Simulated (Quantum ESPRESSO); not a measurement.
# 1T-VSe2, 1 layer: parallel layout and speed, part 3 of 4

Aim: which layout of ranks, pools and threads brings 1T-VSe2, 1 layer to self-consistency fastest, and whether the result stays the same.

Quantum ESPRESSO 7.5; plane-wave DFT, PBE, SSSP efficiency pseudopotentials.

So far. Step 4 (SCF with pw.x: 4 ranks, 1 pool, 1 thread a rank): Counted from each run's own zero (the Fermi level), the vacuum level differs from the first run's by +1 meV. Step 5 (Self-consistent run: 2 ranks, 2 pools, 2 threads a rank): Counted from each run's own zero (the Fermi level), the vacuum level differs from the first run's by -1 meV.

## Step 6: Self-consistent run: 2 ranks, 1 pool, 2 threads a rank

Input file c4.in:

```
&control
  prefix = 'c4'
  outdir = './out'
  pseudo_dir = './pseudo'
  calculation = 'scf'
  tprnfor = .true.
/
&system
  ibrav = 0
  nat = 3
  ntyp = 2
  ecutwfc = 45
  ecutrho = 360
  occupations = 'smearing'
  smearing = 'fd'
  degauss = 0.004
  assume_isolated = 'esm'
  esm_bc = 'bc1'
  nspin = 2
  starting_magnetization(2) = 0.17
/
&electrons
  conv_thr = 1e-07
  mixing_beta = 0.4
  electron_maxstep = 120
  mixing_mode = 'local-TF'
/
ATOMIC_SPECIES
  Se  78.9710  Se_pbe_v1.uspp.F.UPF
  V   50.9415  v_pbe_v1.4.uspp.F.UPF
CELL_PARAMETERS angstrom
  3.33000000000000 0.00000000000000 0.00000000000000
  -1.66500000000000 2.88386459460218 0.00000000000000
  0.00000000000000 0.00000000000000 20.49176688798093
ATOMIC_POSITIONS crystal
  Se  0.666666666667 0.333333333333 -0.085199263369
  V   0.000000000000 0.000000000000 0.000000000000
  Se  0.333333333333 0.666666666667 0.085199263369
K_POINTS automatic
  12 12 1 0 0 0
```

The run is started by

```bash
$ OMP_NUM_THREADS=2 mpirun -n 2 pw.x -nk 1 -in c4.in > c4.out
```

Output:

```text
[banner, memory and clock lines left out]
Program PWSCF v.7.5 starts
[...]
Message from routine setup:
[...]
number of electrons       =        25.00
     number of Kohn-Sham states=           17
     kinetic-energy cutoff     =      45.0000  Ry
     charge density cutoff     =     360.0000  Ry
[...]
number of k points=    19  Fermi-Dirac smearing, width (Ry)=  0.0040
[...]
Dense  grid:   152843 G-vectors     FFT dimensions: (  40,  40, 240)
[...]
negative rho (up, down):  5.796E-04 4.074E-04
     Starting wfcs are   18 randomized atomic wfcs
[...]
negative rho (up, down):  3.324E-04 4.568E-04
[...]
estimated scf accuracy    <       0.11583998 Ry
     total magnetization       =     1.11 Bohr mag/cell
     absolute magnetization    =     1.80 Bohr mag/cell
[...]
negative rho (up, down):  1.956E-04 7.979E-04
[...]
estimated scf accuracy    <       0.06561007 Ry
     total magnetization       =     1.00 Bohr mag/cell
     absolute magnetization    =     1.68 Bohr mag/cell
[...]
negative rho (up, down):  1.155E-04 1.565E-03
[...]
estimated scf accuracy    <       0.03240681 Ry
     total magnetization       =     0.91 Bohr mag/cell
     absolute magnetization    =     1.52 Bohr mag/cell
[...]
negative rho (up, down):  2.557E-04 6.041E-04
[...]
estimated scf accuracy    <       0.01135715 Ry
     total magnetization       =     0.80 Bohr mag/cell
     absolute magnetization    =     1.33 Bohr mag/cell
[...]
negative rho (up, down):  2.386E-04 6.207E-04
[...]
estimated scf accuracy    <       0.00507823 Ry
     total magnetization       =     0.82 Bohr mag/cell
     absolute magnetization    =     1.26 Bohr mag/cell
[...]
negative rho (up, down):  1.719E-04 9.012E-04
[...]
estimated scf accuracy    <       0.00296587 Ry
     total magnetization       =     0.84 Bohr mag/cell
     absolute magnetization    =     1.31 Bohr mag/cell
[...]
negative rho (up, down):  2.283E-04 6.278E-04
[...]
estimated scf accuracy    <       0.00980442 Ry
     total magnetization       =     0.80 Bohr mag/cell
     absolute magnetization    =     1.24 Bohr mag/cell
[...]
negative rho (up, down):  2.234E-04 6.314E-04
[...]
estimated scf accuracy    <       0.00601849 Ry
     total magnetization       =     0.77 Bohr mag/cell
     absolute magnetization    =     1.17 Bohr mag/cell
[...]
negative rho (up, down):  2.671E-04 6.526E-04
[...]
estimated scf accuracy    <       0.00674783 Ry
     total magnetization       =     0.78 Bohr mag/cell
     absolute magnetization    =     1.19 Bohr mag/cell
[...]
negative rho (up, down):  9.587E-04 1.319E-03
[...]
estimated scf accuracy    <       0.00049311 Ry
     total magnetization       =     0.75 Bohr mag/cell
     absolute magnetization    =     1.10 Bohr mag/cell
[...]
negative rho (up, down):  7.606E-04 1.122E-03
[...]
estimated scf accuracy    <       0.01039248 Ry
     total magnetization       =     0.73 Bohr mag/cell
     absolute magnetization    =     1.06 Bohr mag/cell
[...]
negative rho (up, down):  1.245E-03 1.625E-03
[...]
estimated scf accuracy    <       0.00020580 Ry
     total magnetization       =     0.76 Bohr mag/cell
     absolute magnetization    =     1.13 Bohr mag/cell
[...]
negative rho (up, down):  8.906E-04 1.249E-03
[...]
estimated scf accuracy    <       0.00005437 Ry
     total magnetization       =     0.75 Bohr mag/cell
     absolute magnetization    =     1.10 Bohr mag/cell
[...]
negative rho (up, down):  5.507E-04 8.815E-04
[...]
estimated scf accuracy    <       0.00001220 Ry
     total magnetization       =     0.74 Bohr mag/cell
     absolute magnetization    =     1.07 Bohr mag/cell
[...]
negative rho (up, down):  4.763E-04 8.045E-04
[...]
estimated scf accuracy    <       0.00002065 Ry
     total magnetization       =     0.74 Bohr mag/cell
     absolute magnetization    =     1.07 Bohr mag/cell
[...]
negative rho (up, down):  4.522E-04 7.788E-04
[...]
estimated scf accuracy    <       0.00000829 Ry
     total magnetization       =     0.74 Bohr mag/cell
     absolute magnetization    =     1.07 Bohr mag/cell
[...]
negative rho (up, down):  4.400E-04 7.639E-04
[...]
estimated scf accuracy    <       0.00000138 Ry
     total magnetization       =     0.74 Bohr mag/cell
     absolute magnetization    =     1.07 Bohr mag/cell
[...]
negative rho (up, down):  4.431E-04 7.670E-04
[...]
estimated scf accuracy    <       0.00000433 Ry
     total magnetization       =     0.74 Bohr mag/cell
     absolute magnetization    =     1.07 Bohr mag/cell
[...]
negative rho (up, down):  4.420E-04 7.658E-04
[...]
the Fermi energy is    -4.9156 ev
!    total energy              =    -232.41235262 Ry
     estimated scf accuracy    <          6.7E-09 Ry
     smearing contrib. (-TS)   =      -0.00111988 Ry
     internal energy E=F+TS    =    -232.41123274 Ry
[...]
one-electron contribution =     579.84997046 Ry
     hartree contribution      =    -293.24824346 Ry
     xc contribution           =     -78.87231360 Ry
     ewald contribution        =    -440.14064615 Ry
     total magnetization       =     0.74 Bohr mag/cell
     absolute magnetization    =     1.07 Bohr mag/cell
     convergence has been achieved in  19 iterations
     negative rho (up, down):  4.420E-04 7.658E-04
[...]
Total force =     0.090013     Total SCF correction =     0.000188
[...]
```

Elapsed: 1.8 min, on 2 MPI ranks of Arm Neoverse V1, shared host; peak memory 0.71 GiB.

Read from the output:

| Quantity | Value |
| --- | --- |
| Fermi energy | -4.916 eV |
| absolute magnetization | 1.07 μB |
| site moments | -0.0616, 0.7775, -0.0616 μB |
| vacuum line at the lower end of the cell, over the Fermi level | 4.916 eV |
| vacuum line at the upper end of the cell, over the Fermi level | 4.916 eV |

The program's own clock; routines nest. Time by routine:

| routine | wall time (s) | calls |
| --- | --- | --- |
| PWSCF | 105 | 1 |
| electrons | 101.8 | 1 |
| c_bands | 64.83 | 20 |
| cegterg | 61.88 | 760 |
| h_psi | 52.13 | 4464 |
| fftw | 47.88 | 105642 |
| vloc_psi | 47.59 | 4464 |
| sum_band | 23.1 | 20 |
| newd | 9.99 | 20 |
| calbec | 2.92 | 5376 |
| h_psi:calbec | 2.27 | 4464 |
| v_of_rho | 2.23 | 20 |
| mix_rho | 2.16 | 20 |
| add_vuspsi | 2.1 | 4464 |

Counted from each run's own zero (the Fermi level), the vacuum level differs from the first run's by +0 meV.

## Step 7: Ground state: 1 rank, 1 pool, 4 threads a rank

c5.in, as its differences from the input of step 6:

```diff
@@ -1,3 +1,3 @@
 &control
-  prefix = 'c4'
+  prefix = 'c5'
   outdir = './out'
```

The run is started by

```bash
$ OMP_NUM_THREADS=4 pw.x -nk 1 -in c5.in > c5.out
```

Output:

```text
[banner, memory and clock lines left out]
Program PWSCF v.7.5 starts
[...]
Message from routine setup:
[...]
number of electrons       =        25.00
     number of Kohn-Sham states=           17
     kinetic-energy cutoff     =      45.0000  Ry
     charge density cutoff     =     360.0000  Ry
[...]
number of k points=    19  Fermi-Dirac smearing, width (Ry)=  0.0040
[...]
Dense  grid:   152843 G-vectors     FFT dimensions: (  40,  40, 240)
[...]
negative rho (up, down):  5.796E-04 4.074E-04
     Starting wfcs are   18 randomized atomic wfcs
[...]
negative rho (up, down):  3.323E-04 4.569E-04
[...]
estimated scf accuracy    <       0.11560153 Ry
     total magnetization       =     1.11 Bohr mag/cell
     absolute magnetization    =     1.80 Bohr mag/cell
[...]
negative rho (up, down):  1.963E-04 7.926E-04
[...]
estimated scf accuracy    <       0.06538079 Ry
     total magnetization       =     1.00 Bohr mag/cell
     absolute magnetization    =     1.67 Bohr mag/cell
[...]
negative rho (up, down):  1.157E-04 1.563E-03
[...]
estimated scf accuracy    <       0.03257865 Ry
     total magnetization       =     0.91 Bohr mag/cell
     absolute magnetization    =     1.52 Bohr mag/cell
[...]
negative rho (up, down):  2.570E-04 6.022E-04
[...]
estimated scf accuracy    <       0.01154136 Ry
     total magnetization       =     0.80 Bohr mag/cell
     absolute magnetization    =     1.33 Bohr mag/cell
[...]
negative rho (up, down):  2.386E-04 6.210E-04
[...]
estimated scf accuracy    <       0.00523568 Ry
     total magnetization       =     0.82 Bohr mag/cell
     absolute magnetization    =     1.26 Bohr mag/cell
[...]
negative rho (up, down):  1.707E-04 9.163E-04
[...]
estimated scf accuracy    <       0.00307425 Ry
     total magnetization       =     0.84 Bohr mag/cell
     absolute magnetization    =     1.30 Bohr mag/cell
[...]
negative rho (up, down):  2.295E-04 6.268E-04
[...]
estimated scf accuracy    <       0.00972157 Ry
     total magnetization       =     0.80 Bohr mag/cell
     absolute magnetization    =     1.25 Bohr mag/cell
[...]
negative rho (up, down):  2.241E-04 6.308E-04
[...]
estimated scf accuracy    <       0.00589400 Ry
     total magnetization       =     0.77 Bohr mag/cell
     absolute magnetization    =     1.17 Bohr mag/cell
[...]
negative rho (up, down):  2.984E-04 6.867E-04
[...]
estimated scf accuracy    <       0.00668695 Ry
     total magnetization       =     0.78 Bohr mag/cell
     absolute magnetization    =     1.18 Bohr mag/cell
[...]
negative rho (up, down):  9.156E-04 1.269E-03
[...]
estimated scf accuracy    <       0.00055820 Ry
     total magnetization       =     0.74 Bohr mag/cell
     absolute magnetization    =     1.09 Bohr mag/cell
[...]
negative rho (up, down):  7.764E-04 1.137E-03
[...]
estimated scf accuracy    <       0.00963532 Ry
     total magnetization       =     0.73 Bohr mag/cell
     absolute magnetization    =     1.06 Bohr mag/cell
[...]
negative rho (up, down):  1.215E-03 1.591E-03
[...]
estimated scf accuracy    <       0.00015133 Ry
     total magnetization       =     0.76 Bohr mag/cell
     absolute magnetization    =     1.13 Bohr mag/cell
[...]
negative rho (up, down):  8.353E-04 1.190E-03
[...]
estimated scf accuracy    <       0.00005789 Ry
     total magnetization       =     0.75 Bohr mag/cell
     absolute magnetization    =     1.10 Bohr mag/cell
[...]
negative rho (up, down):  4.991E-04 8.266E-04
[...]
estimated scf accuracy    <       0.00001134 Ry
     total magnetization       =     0.74 Bohr mag/cell
     absolute magnetization    =     1.07 Bohr mag/cell
[...]
negative rho (up, down):  4.748E-04 8.030E-04
[...]
estimated scf accuracy    <       0.00002097 Ry
     total magnetization       =     0.74 Bohr mag/cell
     absolute magnetization    =     1.07 Bohr mag/cell
[...]
negative rho (up, down):  4.483E-04 7.749E-04
[...]
estimated scf accuracy    <       0.00000197 Ry
     total magnetization       =     0.74 Bohr mag/cell
     absolute magnetization    =     1.08 Bohr mag/cell
[...]
negative rho (up, down):  4.409E-04 7.647E-04
[...]
estimated scf accuracy    <       0.00000015 Ry
     total magnetization       =     0.74 Bohr mag/cell
     absolute magnetization    =     1.07 Bohr mag/cell
[...]
negative rho (up, down):  4.408E-04 7.645E-04
[...]
estimated scf accuracy    <       0.00000044 Ry
     total magnetization       =     0.74 Bohr mag/cell
     absolute magnetization    =     1.07 Bohr mag/cell
[...]
negative rho (up, down):  4.419E-04 7.658E-04
[...]
the Fermi energy is    -4.9158 ev
!    total energy              =    -232.41235282 Ry
     estimated scf accuracy    <       0.00000006 Ry
     smearing contrib. (-TS)   =      -0.00111982 Ry
     internal energy E=F+TS    =    -232.41123300 Ry
[...]
one-electron contribution =     579.84040388 Ry
     hartree contribution      =    -293.23867142 Ry
     xc contribution           =     -78.87231931 Ry
     ewald contribution        =    -440.14064615 Ry
     total magnetization       =     0.74 Bohr mag/cell
     absolute magnetization    =     1.07 Bohr mag/cell
     convergence has been achieved in  19 iterations
     negative rho (up, down):  4.419E-04 7.658E-04
[...]
Total force =     0.090498     Total SCF correction =     0.000725
[...]
```

Wall time 12 min (1 MPI rank); peak memory 0.69 GiB.

Read from the output:

| Item | Value |
| --- | --- |
| free energy | -3162.1312 eV |
| site moments | -0.0616, 0.7777, -0.0616 μB |

The program's own clock; routines nest. Time by routine:

| routine | wall time (s) | calls |
| --- | --- | --- |
| PWSCF | 695.9 | 1 |
| electrons | 684.3 | 1 |
| fftw | 600.7 | 108024 |
| c_bands | 530.9 | 20 |
| cegterg | 524.9 | 760 |
| h_psi | 519.4 | 4738 |
| vloc_psi | 513.7 | 4738 |
| sum_band | 130.3 | 20 |
| newd | 18.63 | 20 |
| init_run | 9.65 | 1 |
| wfcinit | 7.91 | 1 |
| calbec | 3.54 | 5650 |
| init_us_2 | 3.04 | 1596 |
| v_of_rho | 2.93 | 20 |

Counted from each run's own zero (the Fermi level), the vacuum level differs from the first run's by +1 meV.

## Step 8: SCF with pw.x: 2 ranks, 2 pools, 1 thread a rank

c6.in, as its differences from the input of step 7:

```diff
@@ -1,3 +1,3 @@
 &control
-  prefix = 'c5'
+  prefix = 'c6'
   outdir = './out'
```

The run is started by

```bash
$ OMP_NUM_THREADS=1 mpirun -n 2 pw.x -nk 2 -in c6.in > c6.out
```

Output:

```text
[banner, memory and clock lines left out]
Program PWSCF v.7.5 starts
[...]
Message from routine setup:
[...]
number of electrons       =        25.00
     number of Kohn-Sham states=           17
     kinetic-energy cutoff     =      45.0000  Ry
     charge density cutoff     =     360.0000  Ry
[...]
number of k points=    19  Fermi-Dirac smearing, width (Ry)=  0.0040
[...]
Dense  grid:   152843 G-vectors     FFT dimensions: (  40,  40, 240)
[...]
negative rho (up, down):  5.796E-04 4.074E-04
     Starting wfcs are   18 randomized atomic wfcs
[...]
negative rho (up, down):  3.321E-04 4.570E-04
[...]
estimated scf accuracy    <       0.11552682 Ry
     total magnetization       =     1.11 Bohr mag/cell
     absolute magnetization    =     1.80 Bohr mag/cell
[...]
negative rho (up, down):  1.967E-04 7.911E-04
[...]
estimated scf accuracy    <       0.06525053 Ry
     total magnetization       =     1.00 Bohr mag/cell
     absolute magnetization    =     1.68 Bohr mag/cell
[...]
negative rho (up, down):  1.149E-04 1.571E-03
[...]
estimated scf accuracy    <       0.03294725 Ry
     total magnetization       =     0.91 Bohr mag/cell
     absolute magnetization    =     1.52 Bohr mag/cell
[...]
negative rho (up, down):  2.611E-04 5.980E-04
[...]
estimated scf accuracy    <       0.01165661 Ry
     total magnetization       =     0.80 Bohr mag/cell
     absolute magnetization    =     1.33 Bohr mag/cell
[...]
negative rho (up, down):  2.349E-04 6.249E-04
[...]
estimated scf accuracy    <       0.00552582 Ry
     total magnetization       =     0.82 Bohr mag/cell
     absolute magnetization    =     1.25 Bohr mag/cell
[...]
negative rho (up, down):  1.615E-04 9.824E-04
[...]
estimated scf accuracy    <       0.00300968 Ry
     total magnetization       =     0.84 Bohr mag/cell
     absolute magnetization    =     1.31 Bohr mag/cell
[...]
negative rho (up, down):  2.227E-04 6.327E-04
[...]
estimated scf accuracy    <       0.01267612 Ry
     total magnetization       =     0.80 Bohr mag/cell
     absolute magnetization    =     1.26 Bohr mag/cell
[...]
negative rho (up, down):  2.206E-04 6.343E-04
[...]
estimated scf accuracy    <       0.00793658 Ry
     total magnetization       =     0.78 Bohr mag/cell
     absolute magnetization    =     1.18 Bohr mag/cell
[...]
negative rho (up, down):  2.261E-04 6.266E-04
[...]
estimated scf accuracy    <       0.00826355 Ry
     total magnetization       =     0.78 Bohr mag/cell
     absolute magnetization    =     1.19 Bohr mag/cell
[...]
negative rho (up, down):  8.071E-04 1.170E-03
[...]
estimated scf accuracy    <       0.00407245 Ry
     total magnetization       =     0.76 Bohr mag/cell
     absolute magnetization    =     1.15 Bohr mag/cell
[...]
negative rho (up, down):  5.146E-04 8.823E-04
[...]
estimated scf accuracy    <       0.00704268 Ry
     total magnetization       =     0.74 Bohr mag/cell
     absolute magnetization    =     1.07 Bohr mag/cell
[...]
negative rho (up, down):  1.046E-03 1.424E-03
[...]
estimated scf accuracy    <       0.00229598 Ry
     total magnetization       =     0.76 Bohr mag/cell
     absolute magnetization    =     1.14 Bohr mag/cell
[...]
negative rho (up, down):  1.179E-03 1.551E-03
[...]
estimated scf accuracy    <       0.00039375 Ry
     total magnetization       =     0.75 Bohr mag/cell
     absolute magnetization    =     1.12 Bohr mag/cell
[...]
negative rho (up, down):  8.576E-04 1.207E-03
[...]
estimated scf accuracy    <       0.00011823 Ry
     total magnetization       =     0.75 Bohr mag/cell
     absolute magnetization    =     1.10 Bohr mag/cell
[...]
negative rho (up, down):  4.333E-04 7.655E-04
[...]
estimated scf accuracy    <       0.00025826 Ry
     total magnetization       =     0.74 Bohr mag/cell
     absolute magnetization    =     1.08 Bohr mag/cell
[...]
negative rho (up, down):  4.518E-04 7.779E-04
[...]
estimated scf accuracy    <       0.00017214 Ry
     total magnetization       =     0.75 Bohr mag/cell
     absolute magnetization    =     1.09 Bohr mag/cell
[...]
negative rho (up, down):  4.481E-04 7.728E-04
[...]
estimated scf accuracy    <       0.00003969 Ry
     total magnetization       =     0.74 Bohr mag/cell
     absolute magnetization    =     1.08 Bohr mag/cell
[...]
negative rho (up, down):  4.343E-04 7.574E-04
[...]
estimated scf accuracy    <       0.00000218 Ry
     total magnetization       =     0.74 Bohr mag/cell
     absolute magnetization    =     1.08 Bohr mag/cell
[...]
negative rho (up, down):  4.485E-04 7.728E-04
[...]
estimated scf accuracy    <       0.00000308 Ry
     total magnetization       =     0.74 Bohr mag/cell
     absolute magnetization    =     1.08 Bohr mag/cell
[...]
negative rho (up, down):  4.559E-04 7.807E-04
[...]
estimated scf accuracy    <       0.00000201 Ry
     total magnetization       =     0.74 Bohr mag/cell
     absolute magnetization    =     1.08 Bohr mag/cell
[...]
negative rho (up, down):  4.476E-04 7.725E-04
[...]
estimated scf accuracy    <       0.00000122 Ry
     total magnetization       =     0.74 Bohr mag/cell
     absolute magnetization    =     1.08 Bohr mag/cell
[...]
negative rho (up, down):  4.427E-04 7.677E-04
[...]
estimated scf accuracy    <       0.00000056 Ry
     total magnetization       =     0.74 Bohr mag/cell
     absolute magnetization    =     1.08 Bohr mag/cell
[...]
negative rho (up, down):  4.418E-04 7.661E-04
[...]
the Fermi energy is    -4.9155 ev
!    total energy              =    -232.41235273 Ry
     estimated scf accuracy    <       0.00000008 Ry
     smearing contrib. (-TS)   =      -0.00111909 Ry
     internal energy E=F+TS    =    -232.41123364 Ry
[...]
one-electron contribution =     579.84058100 Ry
     hartree contribution      =    -293.23877855 Ry
     xc contribution           =     -78.87238995 Ry
     ewald contribution        =    -440.14064615 Ry
     total magnetization       =     0.74 Bohr mag/cell
     absolute magnetization    =     1.07 Bohr mag/cell
     convergence has been achieved in  23 iterations
     negative rho (up, down):  4.418E-04 7.661E-04
[...]
Total force =     0.090464     Total SCF correction =     0.000789
[...]
```

Run time: 2.6 min. Hardware: 2 MPI ranks; peak memory 0.79 GiB; 5.3 min of CPU time.

Read from the output:

```
free energy                                                    : -3162.1311 eV
Fermi energy                                                   : -4.915 eV
site moments                                                   : -0.0618, 0.7788, -0.0618 μB
vacuum line at the lower end of the cell, over the Fermi level : 4.915 eV
vacuum line at the upper end of the cell, over the Fermi level : 4.915 eV
```

The program's own clock; routines nest. Time by routine:

| routine | wall time (s) | calls |
| --- | --- | --- |
| PWSCF | 157.2 | 1 |
| electrons | 152.9 | 1 |
| c_bands | 92 | 24 |
| cegterg | 85.63 | 456 |
| h_psi | 71.36 | 2166 |
| fftw | 69.22 | 55310 |
| vloc_psi | 63.34 | 2166 |
| sum_band | 33.51 | 24 |
| newd | 12.37 | 24 |
| v_of_rho | 7.85 | 24 |
| mix_rho | 7.57 | 24 |
| calbec | 5.28 | 2698 |
| ffts | 4.64 | 2426 |
| add_vuspsi | 3.96 | 2166 |

Counted from each run's own zero (the Fermi level), the vacuum level differs from the first run's by +0 meV.

(Continued in part 4 of 4.)

[Logs are printed without paths, hosts, clocks, repeated set-up lines and the standing remarks that a program may print on its own settings, such as how far it seeks lower states.]

[Hosts, paths, dates, database ids (printed as entryN), source tags and the programs' standing remarks are cut or masked in the printed files.]

[Maps of the electrostatic potential energy from the unnamed code leave out the sawtooth potential of an applied field or a dipole correction, so their vacuum need not be flat; planar profiles and work functions include it.]
